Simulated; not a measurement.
# CuSnMo in the AlB2 type: electron–phonon coupling and resistivity

How good a conductor is CuSnMo in the AlB2 type when only phonons scatter, and how much computing does the answer need?

Method: DFT PBEsol, scalar-relativistic, plane waves, PAW; PAW set soft_1.

The structure was built from a prototype and need not be the compound's stable phase.

### Step 1. Starting point

It takes space group P-6m2 (No. 187, hexagonal). Conventional cell: a = 3.911 Å, b = 3.911 Å, c = 4.106 Å, α = 90.00°, β = 90.00°, γ = 120.00°. Mo has 6 Sn at 3.05 Å and 6 Cu at 3.05 Å nearest. Sn has 3 Cu at 2.26 Å and 6 Mo at 3.05 Å nearest. Nearest to Cu lie 3 Sn at 2.26 Å and 6 Mo at 3.05 Å. Farther neighbours are not listed.

### Step 2. Relaxation

Lattice constant and positions set the bands and the force constants, so the cell is relaxed first.

The input, input.yaml:

```yaml
crystal:
  lattice:
    - [3.91079, 0.0, 0.0]
    - [-1.9554, 3.38685, 0.0]
    - [0.0, 0.0, 4.10633]
  atoms:
    - { symbol: Mo, position: [0.0, 0.0, 0.0] }
    - { symbol: Sn, position: [0.33333333, 0.66666667, 0.5] }
    - { symbol: Cu, position: [0.66666667, 0.33333333, 0.5] }
kpoints:
  mp_grid: { grid: [9, 9, 8] }
hamiltonian:
  xc: pbesol
  pseudopotentials: { kind: paw, paw: { folder: soft_1 }, xc_functional: pbe }
scf:
  occupations: { method: gaussian, width: 0.1 }
output:
  forces: true
  stress: true
  eigenvalues: true
relax:
  adjacent_minimum: "off"
  f_tol: 0.005
  max_steps: 80
  cell: { stress_tol: 0.05 }
```

On the command line:

```console
> dft run input.yaml --threads 4 --pin off --max-ram 12288MiB --backend cpu --events-out ev --progress --plain --runs-dir out
```

Numbers of over 12 decimals in the logs are rounded to 6 here.

The log of the run:

```text
Engine: dft, aarch64-unknown-linux-gnu
Pseudopotentials: kind: paw
Pseudopotential: Mo, paw, valence charge 14, recommended cutoff 420 eV (normal), soft_1/Mo.paw
Pseudopotential: Sn, paw, valence charge 14, recommended cutoff 420 eV (normal), soft_1/Sn.paw
Pseudopotential: Cu, paw, valence charge 19, recommended cutoff 420 eV (normal), soft_1/Cu.paw
Functional definition: PBEsol
  exchange = pbesol_x
  correlation = pbesol_c
Crystal: 3 atoms, lattice volume = 54.389 Å³
Basis set: ecut = 420 eV, 1105 PW (Γ), exchange–correlation on 54×54×60 points (8 copies of the dense FFT grid, shifted against one another)
Bands: 29, of which v1, the nominal top of the filled ones, is band 24 counted from 1 (23 counted from 0)
Symmetry: 12 space group operations
Space group: P-6m2 (ITA 187), of the structure as read, at distance tolerance 3.8e-5 Å
k-points: 60 of 648 (time reversal used)
Non-local potential: Mo, projectors of the file, l = 0: 3, l = 1: 2, l = 2: 2, l = 3: 1
Non-local potential: Sn, projectors of the file, l = 0: 2, l = 1: 2, l = 2: 2, l = 3: 1
Non-local potential: Cu, projectors of the file, l = 0: 3, l = 1: 2, l = 2: 3, l = 3: 1
PAW form: soft (Blöchl's): semilocal exchange-correlation on the pseudo side does not see the compensation charge
PAW frozen core: Mo, regenerated for the run's functional, and the local potential with it (the file was generated under x = pbe(κ = 0.804, μ = 0.219515), c = pbe(β = 0.066725))
PAW frozen core: Sn, regenerated for the run's functional, and the local potential with it (the file was generated under x = pbe(κ = 0.804, μ = 0.219515), c = pbe(β = 0.066725))
PAW frozen core: Cu, regenerated for the run's functional, and the local potential with it (the file was generated under x = pbe(κ = 0.804, μ = 0.219515), c = pbe(β = 0.066725))
PAW one-centre angular grid: Mo, 590 points (default); XC on 64 Gauss nodes
PAW one-centre angular grid: Sn, 590 points (default); XC on 64 Gauss nodes
PAW one-centre angular grid: Cu, 590 points (default); XC on 64 Gauss nodes
Initial density: superposition of atomic densities (chi_scale 0.1, normalization cell, long waves kept (reshape's long-wave potential 0.00 eV rms))
Initial wavefunctions: pseudopotential atomic-orbital guess
Functional: x = pbesol(κ = 0.804, μ = 0.123457), c = pbesol(β = 0.046)
SCF iter   1: F=—  HF=-17435.713684 eV  |F-HF|=—  |Δ(HF+E_count)|=         —  Δρ=1.30e-1  dr2=1.15e1  ethr=3.10e-3  ⟨swp⟩=5.9  Hψ=6981  notcnv=0
preconditioner: auto → Kerker (q_TF=auto, 2.663 Å⁻¹)  [metal: Δε(μ)=0.017 eV  Ē_g=12.799 eV  σ=0.100 eV  W_gap=0.10  n_scr=20 (ndim 8)  ℏωp=28.0 eV  f_vac=0.000  D(μ)=3.24/eV (n_scr^D=28)]
SCF iter   2: F=—  HF=-17433.862044 eV  |F-HF|=—  |Δ(HF+E_count)|=    1.85e0  Δρ=5.43e-2  dr2=3.23e0  ethr=3.10e-3  ⟨swp⟩=2.4  Hψ=3778  notcnv=0  defer=34
SCF iter   3: F=—  HF=-17433.366485 eV  |F-HF|=—  |Δ(HF+E_count)|=   4.96e-1  Δρ=4.98e-2  dr2=8.81e-1  ethr=3.10e-3  ⟨swp⟩=2.1  Hψ=2805  notcnv=0  defer=34
SCF iter   4: F=—  HF=-17433.185732 eV  |F-HF|=—  |Δ(HF+E_count)|=   1.81e-1  Δρ=8.05e-3  dr2=2.04e-2  ethr=1.87e-3  ⟨swp⟩=2.1  Hψ=3014  notcnv=0  defer=32
SCF iter   5: F=—  HF=-17433.193467 eV  |F-HF|=—  |Δ(HF+E_count)|=   7.73e-3  Δρ=3.60e-3  dr2=1.53e-2  ethr=4.33e-5  ⟨swp⟩=2.1  Hψ=3105  notcnv=0  defer=30
SCF iter   6: F=—  HF=-17433.192276 eV  |F-HF|=—  |Δ(HF+E_count)|=   1.19e-3  Δρ=2.85e-3  dr2=7.66e-3  ethr=3.25e-5  ⟨swp⟩=2.0  Hψ=2915  notcnv=0  defer=30
SCF iter   7: F=—  HF=-17433.191247 eV  |F-HF|=—  |Δ(HF+E_count)|=   1.03e-3  Δρ=1.50e-3  dr2=2.18e-3  ethr=1.63e-5  ⟨swp⟩=1.1  Hψ=1778  notcnv=0  defer=30
SCF iter   8: F=—  HF=-17433.190830 eV  |F-HF|=—  |Δ(HF+E_count)|=   4.17e-4  Δρ=4.10e-4  dr2=1.55e-4  ethr=4.64e-6  ⟨swp⟩=2.0  Hψ=1856  notcnv=0  defer=30
SCF iter   9: F=—  HF=-17433.190799 eV  |F-HF|=—  |Δ(HF+E_count)|=   3.15e-5  Δρ=7.32e-5  dr2=4.08e-6  ethr=3.29e-7  ⟨swp⟩=2.3  Hψ=2354  notcnv=0  defer=30
SCF iter  10: F=—  HF=-17433.190798 eV  |F-HF|=—  |Δ(HF+E_count)|=   7.19e-7  Δρ=6.62e-6  dr2=2.78e-8  ethr=2.13e-10  ⟨swp⟩=7.2  Hψ=8268  notcnv=0
SCF iter  11: F=-17433.190798 eV  HF=-17433.190798 eV  |F-HF|=7.20e-10  |Δ(HF+E_count)|=   5.34e-9  Δρ=1.69e-6  dr2=1.74e-9  ethr=5.92e-11  ⟨swp⟩=2.3  Hψ=5534  notcnv=0
SCF 1 converged in 11 iterations: F = -17433.190798 eV  dr2 = 1.74e-9
  greatest PAW one-centre occupation: 1.000 electrons in one spin orbital (limit 2), on the Cu atom at site 2 (counted from 0), in its partial waves of l = 0
relax step   1: F+E_penalty+E_count = -17433.19079783 eV  Δ(F+E_penalty+E_count) = +0.000e0 eV  max|allowed force component| = 2.806e-16 eV/Å  Δτ_max = 0.0000 Å  P = -1.049 GPa  Ω = 54.389 Å³  (11 SCF iters, dr2 threshold 1.00e-7 eV, accepted)
Crystal: 3 atoms, lattice volume = 53.232 Å³
Basis set: ecut = 420 eV, 1057 PW (Γ), exchange–correlation on 54×54×60 points (8 copies of the dense FFT grid, shifted against one another)
Initial density: handed on by an earlier stage of this run
Initial wavefunctions: those handed on with the density
iter 1 solved again at ethr=2.30e-5 eV; its pass at ethr=3.10e-3 eV (dr2=1.08e-2 eV) is discarded
SCF iter   1: F=—  HF=-17433.693514 eV  |F-HF|=—  |Δ(HF+E_count)|=         —  Δρ=5.39e-3  dr2=1.01e-2  ethr=2.30e-5  ⟨swp⟩=2.0  Hψ=9599  notcnv=0
preconditioner: auto → Kerker (q_TF=auto, 2.672 Å⁻¹)  [metal: Δε(μ)=0.027 eV  Ē_g=12.295 eV  σ=0.100 eV  W_gap=0.15  n_scr=20 (ndim 8)  ℏωp=28.3 eV  f_vac=0.000  D(μ)=2.58/eV (n_scr^D=20)]
SCF iter   2: F=—  HF=-17433.692711 eV  |F-HF|=—  |Δ(HF+E_count)|=   8.03e-4  Δρ=2.74e-3  dr2=2.49e-3  ethr=2.16e-5  ⟨swp⟩=1.2  Hψ=1753  notcnv=0
SCF iter   3: F=—  HF=-17433.692714 eV  |F-HF|=—  |Δ(HF+E_count)|=   2.56e-6  Δρ=1.96e-3  dr2=1.52e-3  ethr=5.30e-6  ⟨swp⟩=2.0  Hψ=3065  notcnv=0
SCF iter   4: F=—  HF=-17433.692401 eV  |F-HF|=—  |Δ(HF+E_count)|=   3.13e-4  Δρ=3.13e-4  dr2=4.38e-5  ethr=3.23e-6  ⟨swp⟩=2.0  Hψ=2104  notcnv=0
SCF iter   5: F=—  HF=-17433.692397 eV  |F-HF|=—  |Δ(HF+E_count)|=   3.38e-6  Δρ=1.63e-4  dr2=9.66e-6  ethr=9.31e-8  ⟨swp⟩=2.0  Hψ=2340  notcnv=0
SCF iter   6: F=—  HF=-17433.692396 eV  |F-HF|=—  |Δ(HF+E_count)|=   1.53e-6  Δρ=2.17e-5  dr2=3.09e-7  ethr=2.06e-8  ⟨swp⟩=2.0  Hψ=2021  notcnv=0
SCF iter   7: F=-17433.692396 eV  HF=-17433.692396 eV  |F-HF|=1.01e-7  |Δ(HF+E_count)|=   1.90e-7  Δρ=1.17e-5  dr2=9.10e-8  ethr=6.38e-10  ⟨swp⟩=5.0  Hψ=5971  notcnv=0
SCF 2 converged in 7 iterations: F = -17433.692396 eV  dr2 = 9.10e-8
[...]
relax step   5: F+E_penalty+E_count = -17434.74399990 eV  Δ(F+E_penalty+E_count) = -2.575e-1 eV  max|allowed force component| = 1.511e-16 eV/Å  Δτ_max = 0.0000 Å  P = +0.875 GPa  Ω = 48.847 Å³  energy of the carried Pulay correction = +1.105e-3 eV  (8 SCF iters, dr2 threshold 3.00e-7 eV, accepted)
relax step   6: F+E_penalty+E_count = -17434.98451703 eV  Δ(F+E_penalty+E_count) = -2.405e-1 eV  max|allowed force component| = 1.141e-16 eV/Å  Δτ_max = 0.0000 Å  P = +0.541 GPa  Ω = 48.084 Å³  energy of the carried Pulay correction = +1.223e-3 eV  (8 SCF iters, dr2 threshold 3.00e-7 eV, accepted)
relax step   7: F+E_penalty+E_count = -17435.20442171 eV  Δ(F+E_penalty+E_count) = -2.199e-1 eV  max|allowed force component| = 9.560e-17 eV/Å  Δτ_max = 0.0000 Å  P = +2.298 GPa  Ω = 46.977 Å³  energy of the carried Pulay correction = +1.445e-3 eV  (6 SCF iters, dr2 threshold 3.00e-7 eV, accepted)
relax step   8: F+E_penalty+E_count = -17435.23296600 eV  Δ(F+E_penalty+E_count) = -2.854e-2 eV  max|allowed force component| = 1.079e-16 eV/Å  Δτ_max = 0.0000 Å  P = +0.368 GPa  Ω = 47.343 Å³  energy of the carried Pulay correction = +1.279e-3 eV  (6 SCF iters, dr2 threshold 3.00e-7 eV, accepted)
relax step   9: F+E_penalty+E_count = -17435.23820792 eV  Δ(F+E_penalty+E_count) = -5.242e-3 eV  max|allowed force component| = 4.009e-17 eV/Å  Δτ_max = 0.0000 Å  P = +0.114 GPa  Ω = 47.426 Å³  energy of the carried Pulay correction = +1.270e-3 eV  (6 SCF iters, dr2 threshold 3.00e-7 eV, accepted)
relax step  10: F+E_penalty+E_count = -17435.23823948 eV  Δ(F+E_penalty+E_count) = -3.156e-5 eV  max|allowed force component| = 9.560e-17 eV/Å  Δτ_max = 0.0000 Å  P = -0.009 GPa  Ω = 47.461 Å³  energy of the carried Pulay correction = +1.261e-3 eV  (6 SCF iters, dr2 threshold 1.96e-7 eV, accepted)
relax step  11: F+E_penalty+E_count = -17435.24556718 eV  Δ(F+E_penalty+E_count) = -7.328e-3 eV  max|allowed force component| = 1.850e-17 eV/Å  Δτ_max = 0.0000 Å  P = +0.316 GPa  Ω = 47.461 Å³  stress off target by 4.93e-1 GPa  SCF on the basis re-selected at this cell (its energy is not comparable with the rows above)  (7 SCF iters)
relax step  12: F+E_penalty+E_count = -17435.24576049 eV  Δ(F+E_penalty+E_count) = -1.933e-4 eV  max|allowed force component| = 5.551e-17 eV/Å  Δτ_max = 0.0000 Å  P = +0.013 GPa  Ω = 47.543 Å³  energy of the carried Pulay correction = -2.235e-5 eV  (6 SCF iters, dr2 threshold 3.00e-7 eV, accepted)
iter 1 solved again at ethr=7.68e-8 eV; its pass at ethr=3.10e-3 eV (dr2=3.61e-5 eV) is discarded
SCF iter   1: F=—  HF=-17435.245755 eV  |F-HF|=—  |Δ(HF+E_count)|=         —  Δρ=4.49e-4  dr2=1.97e-6  ethr=7.68e-8  ⟨swp⟩=3.4  Hψ=11694  notcnv=0
preconditioner: auto → none  [metal: Δε(μ)=0.006 eV  Ē_g=12.834 eV  σ=0.100 eV  W_gap=0.03  n_scr=8 (ndim 8)  ℏωp=30.0 eV  f_vac=0.000  D(μ)=2.33/eV (n_scr^D=26)]
SCF iter   2: F=—  HF=-17435.245778 eV  |F-HF|=—  |Δ(HF+E_count)|=   2.25e-5  Δρ=2.25e-4  dr2=4.95e-7  ethr=4.19e-9  ⟨swp⟩=1.1  Hψ=1746  notcnv=0
SCF iter   3: F=—  HF=-17435.245785 eV  |F-HF|=—  |Δ(HF+E_count)|=   7.23e-6  Δρ=5.69e-6  dr2=9.59e-9  ethr=1.05e-9  ⟨swp⟩=1.0  Hψ=1740  notcnv=0
SCF iter   4: F=—  HF=-17435.245785 eV  |F-HF|=—  |Δ(HF+E_count)|=   2.56e-9  Δρ=4.18e-7  dr2=1.02e-10  ethr=2.04e-11  ⟨swp⟩=2.0  Hψ=2384  notcnv=0
iter 5 did not close the SCF: its close was put off for the readings that it lacked (scf_convergence_deferred on its scf_iter line)
SCF iter   5: F=-17435.245785 eV  HF=-17435.245785 eV  |F-HF|=0.00e0  |Δ(HF+E_count)|=  4.00e-11  Δρ=1.87e-7  dr2=1.26e-11  ethr=1.00e-12  ⟨swp⟩=1.3  Hψ=1758  notcnv=0
iter 6 did not close the SCF: its close was put off for the readings that it lacked (scf_convergence_deferred on its scf_iter line)
SCF iter   6: F=-17435.245785 eV  HF=-17435.245785 eV  |F-HF|=3.64e-12  |Δ(HF+E_count)|=  1.09e-11  Δρ=4.66e-8  dr2=4.73e-13  ethr=1.00e-12  ⟨swp⟩=1.0  Hψ=1740  notcnv=0
iter 7 did not close the SCF: its close was put off for the readings that it lacked (scf_convergence_deferred on its scf_iter line)
SCF iter   7: F=-17435.245785 eV  HF=-17435.245785 eV  |F-HF|=3.64e-12  |Δ(HF+E_count)|=  7.28e-12  Δρ=8.76e-9  dr2=2.70e-14  ethr=1.00e-12  ⟨swp⟩=1.0  Hψ=1740  notcnv=0
iter 8 did not close the SCF: its close was put off for the readings that it lacked (scf_convergence_deferred on its scf_iter line)
SCF iter   8: F=-17435.245785 eV  HF=-17435.245785 eV  |F-HF|=3.64e-12  |Δ(HF+E_count)|=    0.00e0  Δρ=1.12e-9  dr2=3.67e-16  ethr=1.00e-12  ⟨swp⟩=1.0  Hψ=1740  notcnv=0
SCF iter   9: F=-17435.245785 eV  HF=-17435.245785 eV  |F-HF|=3.64e-12  |Δ(HF+E_count)|=  3.64e-12  Δρ=7.53e-10  dr2=2.37e-16  ethr=1.00e-12  ⟨swp⟩=3.0  Hψ=5131  notcnv=0
SCF 13 converged in 9 iterations: F = -17435.245785 eV  dr2 = 2.37e-16
relax step  13: F+E_penalty+E_count = -17435.24578507 eV  Δ(F+E_penalty+E_count) = -2.458e-5 eV  max|allowed force component| = 3.392e-17 eV/Å  Δτ_max = 0.0000 Å  P = +0.013 GPa  Ω = 47.543 Å³  stress off target by 2.41e-2 GPa  SCF on the basis re-selected at this cell (its energy is not comparable with the rows above)  (9 SCF iters)
basis re-selected at this cell: Δ(F+E_penalty+E_count) = -2.458e-5 eV, ΔP = -0.000 GPa vs the last step (what re-selecting the basis moved, of the pressure what is left beyond the Pulay correction that the steps carried, after the strain that the cell walked since its last selection, with what the two solves' SCF thresholds leave and, on support functions, any second-order correction that the steps lacked; it is no m [...]
SCF converged after 9 iterations
Free energy (F): -17435.245785 eV
Harris-Foulkes:  -17435.245785 eV  (|F-HF|=3.64e-12)
Internal energy: -17435.234124 eV  (E = F + TS)
E sigma→0 (E₀):  -17435.239954 eV
Entropy (-TS):   -0.011662 eV (-3.887 meV/atom)
Fermi energy:    17.552233 eV
--- Per-component energies (eV) ---
  E_band       = -441.429857
  E_kinetic    = 855.303284
  E_local      = -6609.012449  (includes V_loc(G=0)·N_el)
  E_nonlocal   = 1190.788353
  E_hartree    = 2868.396468
  E_xc         = -369.325277
  E_vxc        = -389.768283  (∫ρ·V_xc dr)
  E_paw        = -9230.317166  (= ΣΔE_a)
  E_vpaw       = -1225.535007  (= ΣTr[D̂ρ^β])
  E_aug_tail   = 0.001307  (compensation charges beyond the density's cutoff)
  E_ewald      = -6141.768985
  E_core_change = 0.700342  (= ΣΔE_core)
  E_smearing   = -0.011662  (= −TS)
  E_closure    = -0.000000  (closes the sum)
  Σ components = -17435.245785   (vs F -17435.245785, Δ=0.00e0)
--- Forces (eV/Å), atoms counted from 1 ---
  atom   1  Mo    -0.00000000     0.00000000    -0.00000000
  atom   2  Sn    -0.00000000     0.00000000    -0.00000000
  atom   3  Cu    -0.00000000    -0.00000000     0.00000000
  max |Σ_I F_I| component: 1.20e-16 eV/Å
--- Stress (GPa, compression-positive) ---
        0.024125       0.000000      -0.000000
        0.000000       0.024125      -0.000000
       -0.000000      -0.000000      -0.009930
  P = ⅓ Tr σ = 0.0128 GPa (0.128 kbar)
--- Band table (eV; the first three rows and the last of 60) ---
  k-point 0: bands = [... 20 lower, 14.7825, 14.9399, 18.1887, 18.9493, 18.9493, 20.3630, 20.3630, 22.7200, ... 1 higher]
  k-point 1: bands = [... 20 lower, 15.1516, 15.3934, 17.9936, 17.9936, 18.3483, 21.4682, 21.4682, 22.4381, ... 1 higher]
  k-point 2: bands = [... 20 lower, 15.8257, 16.2158, 16.9334, 16.9334, 18.8652, 19.9332, 21.8614, 21.8614, ... 1 higher]
  k-point 59: bands = [... 20 lower, 15.5423, 16.0411, 16.1207, 18.4289, 19.0674, 19.2092, 19.2476, 20.8052, ... 1 higher]
--- Relaxed structure (11 steps of the walk, 11 accepted, 2 SCFs on fresh bases) ---
  F+E_penalty+E_count = -17435.24578507 eV   max|allowed force component| = 3.392e-17 eV/Å   (the final SCF, on the basis selected at the relaxed cell)
  cell:  # Å, volume = 47.5433 Å³
    - [4.400170, 3.2479844548092347e-6, 0.0]
    - [-2.200088, 3.810658, 0.0]
    - [0.0, 0.0, 2.835435]
  atoms:
    - { symbol: Mo, position: [0, 0, 0.0] }
    - { symbol: Sn, position: [0.333333, 0.666667, 0.5] }
    - { symbol: Cu, position: [0.666667, 0.333333, 0.5] }
```

Wall time 32 s (4 threads of Arm Neoverse V2, shared host); peak memory 0.54 GiB.

Relaxation path:

```tsv
step	energy less that of the first step (eV)	largest force component (eV/Å)	pressure (GPa)	volume (Å³)
1	0.0000	0.0000	-1.05	54.39
2	-0.5016	0.0000	-1.91	53.23
3	-0.9255	0.0000	-1.63	51.81
4	-1.2957	0.0000	-1.81	50.63
5	-1.5532	0.0000	0.87	48.85
6	-1.7937	0.0000	0.54	48.08
7	-2.0136	0.0000	2.30	46.98
8	-2.0422	0.0000	0.37	47.34
9	-2.0474	0.0000	0.11	47.43
10	-2.0474	0.0000	-0.01	47.46
11*	-2.0548	0.0000	0.32	47.46
12	-2.0550	0.0000	0.01	47.54
13*	-2.0550	0.0000	0.01	47.54
```

Relaxation steps marked * repeat the geometry before them on a plane-wave basis chosen anew for their cell, so energy and pressure can jump there.

Forces are held to the 12 operations that the run works with; a distortion that breaks them can't arise in this run.

```tsv
cell as run	before	after	change
a (Å)	3.911	4.400	+12.5 %
b (Å)	3.911	4.400	+12.5 %
c (Å)	4.106	2.835	-30.9 %
volume (Å³/atom)	18.13	15.85	-12.6 %
```

Final coordinates:

```xyz
3
Lattice="4.4002 0.0000 0.0000 -2.2001 3.8107 0.0000 0.0000 0.0000 2.8354" Properties=species:S:1:pos:R:3 pbc="T T T"
Mo    0.0000    0.0000    0.0000
Sn    0.0000    2.5404    1.4177
Cu    2.2001    1.2702    1.4177
```

This step gave:

```yaml
pressure: 0.01277 GPa
volume_per_atom: 15.85 Å³/atom
metallic_on_mesh: yes
gap_on_the_k_mesh: 0 eV
```

The largest force is now zero by symmetry and the largest stress component 0.024 GPa.

### Step 3. Relaxing cell and atoms

The relaxation is repeated from the new cell as a check.

input.yaml, the sections that differ from step 2:

```yaml
crystal:
  lattice:
    - [4.4001702306, 3.248e-06, 0.0]
    - [-2.2000879281, 3.8106575766, 0.0]
    - [0.0, 0.0, 2.835434614]
  atoms:
    - { symbol: Mo, position: [0.0, 0.0, 0.0] }
    - { symbol: Sn, position: [0.3333333333, 0.6666666667, 0.5] }
    - { symbol: Cu, position: [0.6666666667, 0.3333333333, 0.5] }
kpoints:
  mp_grid: { grid: [9, 9, 10] }
# hamiltonian, scf, output, relax: as in step 2
```

The log of the run:

```text
[the first part of the log is left out]
  E_paw        = -9230.362604  (= ΣΔE_a)
  E_vpaw       = -1225.611515  (= ΣTr[D̂ρ^β])
  E_aug_tail   = 0.001307  (compensation charges beyond the density's cutoff)
  E_ewald      = -6141.731512
  E_core_change = 0.700342  (= ΣΔE_core)
  E_smearing   = -0.011495  (= −TS)
  E_closure    = 0.000000  (closes the sum)
  Σ components = -17435.246421   (vs F -17435.246421, Δ=0.00e0)
[...]
--- Stress (GPa, compression-positive) ---
        0.019981       0.000000       0.000000
        0.000000       0.019981       0.000000
        0.000000       0.000000       0.006775
  P = ⅓ Tr σ = 0.0156 GPa (0.156 kbar)
--- Band table (eV; the first three rows and the last of 72) ---
[...]
--- Relaxed structure (3 steps of the walk, 3 accepted, 1 SCFs on fresh bases) ---
[...]
cell:  # Å, volume = 47.5427 Å³
    - [4.399545, 3.2475096484848015e-6, 0.0]
    - [-2.199776, 3.810116, 0.0]
    - [0.0, 0.0, 2.836207]
  atoms:
    - { symbol: Mo, position: [0, 0, 0.0] }
    - { symbol: Sn, position: [0.333333, 0.666667, 0.500000] }
    - { symbol: Cu, position: [0.666667, 0.333333, 0.500000] }
```

Run time: 11 s. Hardware: 4 threads; peak memory 0.54 GiB.

Little changed from the start: no atom moved by 0.005 Å and no cell edge by 0.1 %.

Numbers from this step:

```yaml
pressure: 0.01558 GPa
```

The largest force is now zero by symmetry and the largest stress component 0.020 GPa.

### Step 4. Relaxing tightly for phonons

No force is left; the cell is relaxed once more with another smearing and tight thresholds.

input.yaml, the sections that differ from step 3:

```yaml
crystal:
  lattice:
    - [4.3995454376, 3.2475e-06, 0.0]
    - [-2.1997755312, 3.8101164903, 0.0]
    - [0.0, 0.0, 2.8362070395]
  atoms:
    - { symbol: Mo, position: [0.0, 0.0, 0.0] }
    - { symbol: Sn, position: [0.3333333333, 0.6666666667, 0.5] }
    - { symbol: Cu, position: [0.6666666667, 0.3333333333, 0.5] }
scf:
  occupations: { method: methfessel_paxton, width: 0.2 }
relax:
  adjacent_minimum: "off"
  f_tol: 0.001
  max_steps: 60
  cell: { stress_tol: 0.01 }
# kpoints, hamiltonian, output: as in step 3
```

The log of the run:

```text
[the first part of the log is left out]
  E_paw        = -9230.378860  (= ΣΔE_a)
  E_vpaw       = -1225.642723  (= ΣTr[D̂ρ^β])
  E_aug_tail   = 0.001307  (compensation charges beyond the density's cutoff)
  E_ewald      = -6141.801916
  E_core_change = 0.700342  (= ΣΔE_core)
  E_smearing   = 0.001312  (= −TS)
  E_closure    = 0.000000  (closes the sum)
  Σ components = -17435.240388   (vs F -17435.240388, Δ=0.00e0)
[...]
--- Stress (GPa, compression-positive) ---
        0.002502       0.000000       0.000000
        0.000000       0.002502      -0.000000
        0.000000      -0.000000      -0.000980
  P = ⅓ Tr σ = 0.0013 GPa (0.013 kbar)
--- Band table (eV; the first three rows and the last of 72) ---
[...]
--- Relaxed structure (2 steps of the walk, 2 accepted, 1 SCFs on fresh bases) ---
[...]
cell:  # Å, volume = 47.5408 Å³
    - [4.399338, 3.247336486861725e-6, 0]
    - [-2.199672, 3.809937, 0]
    - [0, 0, 2.836357]
  atoms:
    - { symbol: Mo, position: [0, 0, 0] }
    - { symbol: Sn, position: [0.333333, 0.666667, 0.5] }
    - { symbol: Cu, position: [0.666667, 0.333333, 0.5] }
```

Run time: 8 s. Hardware: 4 threads; peak memory 0.53 GiB; 30 s of CPU time.

Little changed from the start: no atom moved by 0.005 Å and no cell edge by 0.1 %.

Numbers from this step:

```
pressure : 0.001341 GPa
```

The largest force is now zero by symmetry and the largest stress component 0.0025 GPa, small enough for phonons.

(Continued in part 2 of 3.)

[Logs are printed without paths, hosts, clocks, repeated set-up lines and the standing remarks that a program may print on its own settings, such as how far it seeks lower states.]

[Hosts, paths, dates, database ids (printed as entryN), source tags and the programs' standing remarks are cut or masked in the printed files.]
